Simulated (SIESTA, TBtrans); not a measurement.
# 1 layer of CaO(001) between Nb(100) leads: electron transport, first of a series, part 2 of 4

How does the conductance change along a series of junctions, the first being 1 layer of CaO(001) between Nb(100) leads? The current runs along the third cell vector; the first and last atoms are layers of the leads.

SIESTA 5.4.2 and TBtrans 5.4.2; LDA, numerical atomic orbitals (DZP), PseudoDojo norm-conserving files converted to PSML; Green functions with half-infinite leads (the session's first sound run).

So far. Step 2 (Bulk run of the lead): SIESTA lists orbital radii in bohr. The longest on the lead's atoms, 7.87 bohr, is 4.17 Å, so two such orbitals overlap up to 8.33 Å; the nearest atoms of layers two apart are 8.63 Å apart. The projectors of the pseudopotentials let the Hamiltonian reach a little farther than the overlap. Step 3 (The junction at zero bias, 15 atoms, case layers 1): This run is periodic; the leads' self-energies come in only at the next step.

### Step 4. T(E) at 0 V, 15 atoms, case layers 1

This step: LDA, numerical atomic orbitals (DZP), PseudoDojo norm-conserving files converted to PSML; Hamiltonian of the periodic cell between leads' self-energies (TBtrans 5.4.2).

With the Hamiltonian fixed, the transmission follows on an energy grid along the real axis; no further self-consistency is needed.

TBT.fdf reads:

```
TS.Voltage 0 eV
TBT.HS DEV.TSHS
%block TBT.k
  16 0 0 0.0
  0 16 0 0.0
  0 0 1 0.0
%endblock TBT.k
%block TBT.Contour.line
  from -1.02 eV to 1.02 eV
  delta 0.04 eV
  method mid-rule
%endblock TBT.Contour.line
TBT.T.Bulk true
TBT.DOS.Gf true
TBT.T.Eig 0
TBT.Elecs.Eta 0.0001 eV
%include DEV.fdf
```

On the command line:

```sh
> OMP_NUM_THREADS=1 mpirun -n 4 tbtrans TBT.fdf > s0.tbt0.out
```

Log:

```text
[set-up: chosen lines alone; mixer, timer, moment and ruler lines and repeats of a warning are left out throughout]
                           *  WELCOME TO TBtrans  *
reinit: Reading from file TBT.fdf
reinit: System Label: DEV
tbt: Number of transport k-points = 130
tbt: Electronic temperature (reference)             =  300.0000 K
tbt: No applied bias
tbt:           >> Electrodes <<
tbt: >> Left
tbt:   Chemical shift                               =    0.000000 eV
tbt:   Electronic temperature                       =  300.000000 K
tbt:   Electrode self-energy imaginary Eta          =  0.1000E-03 eV
tbt: >> Right
tbt:   Chemical shift                               =    0.000000 eV
tbt:   Electronic temperature                       =  300.000000 K
tbt:   Electrode self-energy imaginary Eta          =  0.1000E-03 eV
ts:              >> TBtrans contour <<
 Left principal cell is perfect!
 Right principal cell is perfect!
Region (7): [A]-device
  [ 5 -- 11 ]
  [ 1 -- 4 ]
  [ 5 -- 9 ]
  [ 12 -- 15 ]
  [ 8 -- 11 ]
Region (2): [TRI] device region
tbt: [memory] sum of electrode and sparse: 8.289 MB
tbt: Estimated file size of DEV.TBT.nc: 6.888 MB
[...]
Currents (ensure entire Fermi function window):
Left -> Right, V [V] / I [A]:  0.00000     V /  0.00000     A
Left -> Right, V [V] / P [W]:  0.00000     V /  0.00000     W
```

Run time: 74 s. Hardware: 4 MPI ranks of Arm Neoverse V2, shared host; peak memory 0.22 GiB.

This step gave:

```yaml
transmission_at_the_fermi_level: 0.6934
open_channels_of_the_lead: 2.775
conductance: 0.6966 G₀
conductance_per_area: 4.90e14 S/m²
```

One spin. Table of transmission by energy, zero at the Fermi level:

energy (eV), transmission and a bar from the least value:
```
   -1.000      0.214 #
   -0.960      0.196 
   -0.880      0.271 ####
   -0.840      0.257 ####
   -0.800      0.270 ####
   -0.720      0.259 ####
   -0.680      0.284 #####
   -0.640      0.291 #####
   -0.560      0.336 ########
   -0.520      0.355 #########
   -0.440      0.411 ############
   -0.400      0.446 ###############
   -0.360      0.488 #################
   -0.280      0.588 #######################
   -0.240      0.610 ########################
   -0.200      0.617 ########################
   -0.120      0.673 ############################
   -0.080      0.706 ##############################
   -0.040      0.713 ##############################
    0.000      0.693 #############################
    0.040      0.692 #############################
    0.080      0.696 #############################
    0.120      0.645 ##########################
    0.200      0.532 ###################
    0.240      0.467 ################
    0.280      0.417 #############
    0.360      0.386 ###########
    0.400      0.398 ############
    0.440      0.513 ##################
    0.520      0.461 ###############
    0.560      0.430 ##############
    0.640      0.447 ###############
    0.680      0.408 ############
    0.720      0.412 #############
    0.800      0.412 #############
    0.840      0.396 ############
    0.880      0.374 ##########
    0.960      0.324 #######
    1.000      0.301 ######
```

At the mean Fermi level; k in fractions of b1, b2. Transmission by k, the first 40 of 130 rows:

```
     k1      k2    weight         t
-0.4375       0  0.007812    0.7169
 -0.375       0  0.007812    0.6192
-0.3125       0  0.007812    0.9126
  -0.25       0  0.007812     1.445
-0.1875       0  0.007812     0.275
 -0.125       0  0.007812     0.447
-0.0625       0  0.007812  0.002276
      0       0  0.003906  0.002181
    0.5       0  0.003906     1.001
-0.4375  0.0625  0.007812     1.005
 -0.375  0.0625  0.007812    0.6359
-0.3125  0.0625  0.007812     1.038
  -0.25  0.0625  0.007812    0.9309
-0.1875  0.0625  0.007812     1.097
 -0.125  0.0625  0.007812    0.4045
-0.0625  0.0625  0.007812    0.9775
      0  0.0625  0.007812  0.002276
 0.0625  0.0625  0.007812    0.9775
  0.125  0.0625  0.007812    0.4045
 0.1875  0.0625  0.007812     1.097
   0.25  0.0625  0.007812    0.9309
 0.3125  0.0625  0.007812     1.038
  0.375  0.0625  0.007812    0.6359
 0.4375  0.0625  0.007812     1.005
    0.5  0.0625  0.007812     1.178
-0.4375   0.125  0.007812       1.1
 -0.375   0.125  0.007812     1.145
-0.3125   0.125  0.007812     1.043
  -0.25   0.125  0.007812     0.429
-0.1875   0.125  0.007812    0.3384
 -0.125   0.125  0.007812    0.2416
-0.0625   0.125  0.007812    0.4045
      0   0.125  0.007812     0.447
 0.0625   0.125  0.007812    0.4045
  0.125   0.125  0.007812    0.2416
 0.1875   0.125  0.007812    0.3384
   0.25   0.125  0.007812     0.429
 0.3125   0.125  0.007812     1.043
  0.375   0.125  0.007812     1.145
 0.4375   0.125  0.007812       1.1
```

Mulliken DOS an atom, one spin over height of the atomic layer and energy from the Fermi level.

Ten even steps from '_' (0.03 states/eV) to '@' (4.15 states/eV), each cell a mean:
```
__..__..____
__..__..____
__..__..____
__..__..____
__..__..____
==@@__@@--__
..--__--..__
__..__..____
....__..____
....__......
..::__::....
..::__::....
..::__::....
..::__::....
..::__::....
....__......
....__......
....__......
....__......
....__......
....__......
....__......
```
Columns: height of the atomic layer (Å) from 7.47 to 16.9 (not evenly spaced); rows upwards: energy from the Fermi level (eV) from -1 to 1.

One spin. Table of open channels of the lead by energy, zero at the Fermi level:

energy (eV), open channels of the lead and a bar from the least value:
```
   -1.000       1.98 #########
   -0.920       1.89 ########
   -0.880       1.89 ########
   -0.800       1.89 ########
   -0.720       1.85 #######
   -0.640       1.98 #########
   -0.600       1.89 ########
   -0.520       2.17 ############
   -0.440       2.48 #################
   -0.360       2.67 ####################
   -0.320       2.79 ######################
   -0.240       3.32 ##############################
   -0.160       3.24 #############################
   -0.120       3.06 ##########################
   -0.040       2.98 #########################
    0.000       2.78 ######################
    0.040       2.67 ####################
    0.120       2.42 ################
    0.160       2.29 ##############
    0.240       2.07 ###########
    0.320       1.85 #######
    0.360       1.77 ######
    0.440       1.69 #####
    0.520       1.63 ####
    0.600       1.44 #
    0.640       1.38 
    0.720       1.37 
    0.800       1.37 
    0.880       1.38 
    0.920       1.43 #
    1.000       1.40
```

One spin; device region. Density of states, device against energy, zero at the Fermi level; read off at these points:

```
energy (eV)  density of states, device (states/eV)
     -1.000                                   3.03
     -0.920                                   2.97
     -0.800                                   3.09
     -0.720                                   2.69
     -0.600                                   2.79
     -0.520                                   2.99
     -0.440                                   3.15
     -0.320                                   3.73
     -0.280                                   4.70
     -0.240                                   4.36
     -0.160                                   3.99
     -0.040                                   3.99
      0.000                                   3.73
      0.040                                   3.92
      0.160                                   3.20
      0.240                                   2.63
      0.320                                   2.28
      0.440                                   7.36
      0.520                                   24.4
      0.600                                   2.27
      0.720                                   1.64
      0.800                                   4.22
      0.920                                   1.53
      1.000                                   3.87
```

The conductance is 0.697 G0. By hand: With G0 = 2e²/h = 77.48 µS, G = 0.697 × 77.48 µS = 54.0 µS, a resistance of 18.5 kΩ a cell. Per area that is a resistance of 0.00204 Ω µm², or 1.53 fΩ m² once the contact resistance of the lead's 2.793 channels (thermal mean) is taken off.

### Step 5. Self-consistent junction, 0 V, 16 atoms, case layers 2

This step: LDA, numerical atomic orbitals (DZP), PseudoDojo norm-conserving files converted to PSML; periodic run of the junction (SIESTA 5.4.2).

System of this step: 2 layers of CaO(001) between Nb(100) leads. The cell holds 16 atoms: 12 Nb, 2 O and 2 Ca. Its edges and angles: a = 3.320 Å, b = 3.320 Å, c = 25.100 Å, α = 90.0°, β = 90.0°, γ = 90.0°. Regions: left electrode layer, 4 atoms (4 Nb); scattering region, 8 atoms (4 Nb, 2 O and 2 Ca); right electrode layer, 4 atoms (4 Nb). The structure's axis is c.

Changed here: layers 2.

DEV.fdf reads:

```
SystemLabel DEV
NumberOfAtoms 16
NumberOfSpecies 3
%block ChemicalSpeciesLabel
  1 41 Nb
  2 8 O
  3 20 Ca
%endblock ChemicalSpeciesLabel
LatticeConstant 1.0 Ang
%block LatticeVectors
  3.320000 0.000000 0.000000
  0.000000 3.320000 0.000000
  0.000000 0.000000 25.100000
%endblock LatticeVectors
AtomicCoordinatesFormat Ang
%block AtomicCoordinatesAndAtomicSpecies
  0.000000 0.000000 0.830000 1
  1.660000 1.660000 2.490000 1
  0.000000 0.000000 4.150000 1
  1.660000 1.660000 5.810000 1
  0.000000 0.000000 7.470000 1
  1.660000 1.660000 9.130000 1
  1.660000 1.660000 11.330000 2
  0.000000 0.000000 11.330000 3
  0.000000 0.000000 13.770000 2
  1.660000 1.660000 13.770000 3
  0.000000 0.000000 15.970000 1
  1.660000 1.660000 17.630000 1
  0.000000 0.000000 19.290000 1
  1.660000 1.660000 20.950000 1
  0.000000 0.000000 22.610000 1
  1.660000 1.660000 24.270000 1
%endblock AtomicCoordinatesAndAtomicSpecies
XC.Functional LDA
XC.Authors PW92
PAO.BasisSize DZP
PAO.EnergyShift 0.01 Ry
PAO.SplitNorm 0.15
Mesh.Cutoff 300 Ry
ElectronicTemperature 300 K
Spin non-polarized
MaxSCFIterations 200
SCF.MustConverge true
SCF.DM.Tolerance 0.0001
SCF.H.Tolerance 0.001 eV
SCF.Mixer.Method Pulay
SCF.Mixer.Weight 0.05
SCF.Mixer.History 10
WriteMullikenPop 1
%block kgrid.MonkhorstPack
  8 0 0 0.0
  0 8 0 0.0
  0 0 2 0.0
%endblock kgrid.MonkhorstPack
%block TS.Elecs
  Left
  Right
%endblock TS.Elecs
%block TS.Elec.Left
  HS ELEC.TSHS
  DM-init bulk
  chemical-potential Left
  semi-inf-direction -A3
  electrode-position 1
  bulk true
  Eta 0.0001 eV
  Out-of-core true
  tbt.Out-of-core false
%endblock TS.Elec.Left
%block TS.Elec.Right
  HS ELEC.TSHS
  DM-init bulk
  chemical-potential Right
  semi-inf-direction +A3
  electrode-position end -1
  bulk true
  Eta 0.0001 eV
  Out-of-core true
  tbt.Out-of-core false
%endblock TS.Elec.Right
%block TS.ChemPots
  Left
  Right
%endblock TS.ChemPots
%block TS.ChemPot.Left
  mu V/2
  contour.eq
    begin
      C-Left
      T-Left
    end
%endblock TS.ChemPot.Left
%block TS.Contour.C-Left
  part circle
  from -80.0 eV + V/2 to -10 kT + V/2
  points 40
  method g-legendre
%endblock TS.Contour.C-Left
%block TS.Contour.T-Left
  part tail
  from prev to inf
  points 10
  method g-fermi
%endblock TS.Contour.T-Left
%block TS.ChemPot.Right
  mu -V/2
  contour.eq
    begin
      C-Right
      T-Right
    end
%endblock TS.ChemPot.Right
%block TS.Contour.C-Right
  part circle
  from -80.0 eV - V/2 to -10 kT - V/2
  points 40
  method g-legendre
%endblock TS.Contour.C-Right
%block TS.Contour.T-Right
  part tail
  from prev to inf
  points 10
  method g-fermi
%endblock TS.Contour.T-Right
TS.Elecs.Neglect.Principal true
TS.Contours.Eq.Pole 2.5 eV
%block TS.Contours.nEq
  neq
%endblock TS.Contours.nEq
%block TS.Contour.nEq.neq
  part line
  from -|V|/2 - 5 kT to |V|/2 + 5 kT
  delta 0.02 eV
  method mid-rule
%endblock TS.Contour.nEq.neq
Diag.ParallelOverK true
SaveElectrostaticPotential true
DM.UseSaveDM true
SolutionMethod diagon
TS.HS.Save true
```

On the command line:

```sh
> OMP_NUM_THREADS=1 mpirun -n 4 siesta DEV.fdf > s1.scf0.out
```

Log:

```text
[...]
initatomlists: Number of atoms, orbitals, and projectors:     16   272   278
siesta: k-grid: Number of k-points = 77
Attempting to read DM from file... Failed...
InitMesh: MESH = 36 x 36 x 270 = 349920
[...]
iscf     Eharris(eV)        E_KS(eV)     FreeEng(eV)     dDmax    Ef(eV) dHmax(eV)
[...]
scf:   25   -23352.512929   -23352.512920   -23352.566509  0.000200 -4.203640  0.001027
   scf:   26   -23352.512922   -23352.512921   -23352.566509  0.000079 -4.203680  0.001176
   scf:   27   -23352.512924   -23352.512923   -23352.566509  0.000101 -4.203779  0.000782
   scf:   28   -23352.512923   -23352.512923   -23352.566509  0.000016 -4.203787  0.000468
[...]
SCF Convergence by DM+H criterion
max |DM_out - DM_in|         :     0.0000157870
max |H_out - H_in|      (eV) :     0.0004683571
SCF cycle converged after 28 iterations
siesta:         Total =  -23352.512923
siesta:         Fermi =      -4.203787
Job completed
```

Run time: 70 s. Hardware: 4 MPI ranks; peak memory 1.1 GiB.

Counted from each run's Fermi level, the end layer's on-site energies lie 0.0056 eV from those of the bulk electrode, a small step on average. The largest force on an atom between the electrode layers is 2.3 eV/Å, so this geometry lies well off its minimum at this level.

### Step 6. T(E) at 0 V, 16 atoms, case layers 2

This step: LDA, numerical atomic orbitals (DZP), PseudoDojo norm-conserving files converted to PSML; Hamiltonian of the periodic cell between leads' self-energies (TBtrans 5.4.2).

TBT.fdf is that of step 4.

On the command line:

```sh
> OMP_NUM_THREADS=1 mpirun -n 4 tbtrans TBT.fdf > s1.tbt0.out
```

Log:

```text
[set-up: chosen lines alone; mixer, timer, moment and ruler lines and repeats of a warning are left out throughout]
                           *  WELCOME TO TBtrans  *
reinit: Reading from file TBT.fdf
reinit: System Label: DEV
tbt: Number of transport k-points = 130
tbt: Electronic temperature (reference)             =  300.0000 K
tbt: No applied bias
tbt:           >> Electrodes <<
tbt: >> Left
tbt:   Chemical shift                               =    0.000000 eV
tbt:   Electronic temperature                       =  300.000000 K
[...]
tbt:   Chemical shift                               =    0.000000 eV
tbt:   Electronic temperature                       =  300.000000 K
tbt:   Electrode self-energy imaginary Eta          =  0.1000E-03 eV
ts:              >> TBtrans contour <<
 Left principal cell is perfect!
 Right principal cell is perfect!
Region (8): [A]-device
  [ 5 -- 12 ]
  [ 1 -- 4 ]
  [ 13 -- 16 ]
  [ 8 -- 12 ]
Region (2): [TRI] device region
tbt: [memory] sum of electrode and sparse: 8.096 MB
tbt: Estimated file size of DEV.TBT.nc: 6.964 MB
[...]
Currents (ensure entire Fermi function window):
Left -> Right, V [V] / I [A]:  0.00000     V /  0.00000     A
Left -> Right, V [V] / P [W]:  0.00000     V /  0.00000     W
```

Run time: 74 s. Hardware: 4 MPI ranks; peak memory 0.24 GiB.

One spin. The transmission by energy, zero at the Fermi level:

```
energy (eV)  transmission
     -1.000       0.00893
     -0.960       0.00759
     -0.880       0.00950
     -0.840       0.00997
     -0.800        0.0103
     -0.720        0.0122
     -0.680        0.0140
     -0.640        0.0182
     -0.560        0.0167
     -0.520        0.0299
     -0.440        0.0215
     -0.400        0.0234
     -0.360        0.0223
     -0.280        0.0390
     -0.240        0.0250
     -0.200        0.0263
     -0.120        0.0313
     -0.080        0.0652
     -0.040        0.0782
      0.000        0.0796
      0.040         0.112
      0.080         0.167
      0.120         0.161
      0.200         0.161
      0.240         0.155
      0.280         0.135
      0.360        0.0655
      0.400        0.0340
      0.440        0.0269
      0.520        0.0598
      0.560        0.0253
      0.640        0.0184
      0.680        0.0184
      0.720        0.0191
      0.800        0.0222
      0.840        0.0247
      0.880        0.0435
      0.960        0.0674
      1.000        0.0688
```

The conductance is 0.0919 G0, 0.13 times that of the case layers 1. That is a thermal mean; T at the Fermi level itself gives 0.0796 G0. Per area that is a resistance of 0.0155 Ω µm².

### Step 7. Self-consistent junction, 0 V, 19 atoms, case layers 3

This step: LDA, numerical atomic orbitals (DZP), PseudoDojo norm-conserving files converted to PSML; periodic run of the junction (SIESTA 5.4.2).

System of this step: 3 layers of CaO(001) between Nb(100) leads. The cell holds 19 atoms: 13 Nb, 3 O and 3 Ca. Its edges and angles: a = 3.320 Å, b = 3.320 Å, c = 29.200 Å, α = 90.0°, β = 90.0°, γ = 90.0°. Regions: left electrode layer, 4 atoms (4 Nb); scattering region, 11 atoms (5 Nb, 3 O and 3 Ca); right electrode layer, 4 atoms (4 Nb). The structure's axis is c.

Changed here: layers 3.

DEV.fdf: that of step 5 with these lines changed.

```diff
@@ -1,3 +1,3 @@
 SystemLabel DEV
-NumberOfAtoms 16
+NumberOfAtoms 19
 NumberOfSpecies 3
@@ -12,3 +12,3 @@
   0.000000 3.320000 0.000000
-  0.000000 0.000000 25.100000
+  0.000000 0.000000 29.200000
 %endblock LatticeVectors
@@ -26,8 +26,11 @@
   1.660000 1.660000 13.770000 3
-  0.000000 0.000000 15.970000 1
-  1.660000 1.660000 17.630000 1
-  0.000000 0.000000 19.290000 1
-  1.660000 1.660000 20.950000 1
-  0.000000 0.000000 22.610000 1
-  1.660000 1.660000 24.270000 1
+  1.660000 1.660000 16.210000 2
+  0.000000 0.000000 16.210000 3
+  1.660000 1.660000 18.410000 1
+  0.000000 0.000000 20.070000 1
+  1.660000 1.660000 21.730000 1
+  0.000000 0.000000 23.390000 1
+  1.660000 1.660000 25.050000 1
+  0.000000 0.000000 26.710000 1
+  1.660000 1.660000 28.370000 1
 %endblock AtomicCoordinatesAndAtomicSpecies
```

On the command line:

```sh
> OMP_NUM_THREADS=1 mpirun -n 4 siesta DEV.fdf > s2.scf0.out
```

Log:

```text
[...]
initatomlists: Number of atoms, orbitals, and projectors:     19   313   327
siesta: k-grid: Number of k-points = 77
Attempting to read DM from file... Failed...
InitMesh: MESH = 36 x 36 x 320 = 414720
[...]
iscf     Eharris(eV)        E_KS(eV)     FreeEng(eV)     dDmax    Ef(eV) dHmax(eV)
[...]
scf:   27   -26551.130847   -26551.130847   -26551.185509  0.000080 -4.162389  0.003433
   scf:   28   -26551.130846   -26551.130847   -26551.185509  0.000097 -4.162462  0.001251
   scf:   29   -26551.130846   -26551.130846   -26551.185510  0.000117 -4.162529  0.001947
   scf:   30   -26551.130846   -26551.130846   -26551.185510  0.000038 -4.162514  0.000935
[...]
SCF Convergence by DM+H criterion
max |DM_out - DM_in|         :     0.0000380959
max |H_out - H_in|      (eV) :     0.0009352927
SCF cycle converged after 30 iterations
siesta:         Total =  -26551.130846
siesta:         Fermi =      -4.162514
Job completed
```

Wall time 98 s (4 MPI ranks); peak memory 1.2 GiB.

Counted from each run's Fermi level, the end layer's on-site energies lie 0.0098 eV from those of the bulk electrode, a small step on average. The largest force on an atom between the electrode layers is 2.4 eV/Å, so this geometry lies well off its minimum at this level.

[end of part 2 of 4]

[Logs are printed without paths, hosts, clocks, repeated set-up lines and the standing remarks that a program may print on its own settings, such as how far it seeks lower states.]

[Hosts, paths, dates, database ids (printed as entryN), source tags and the programs' standing remarks are cut or masked in the printed files.]

[The hand estimate by Mott's formula is printed only where it lies within 25 % of the full integral.]
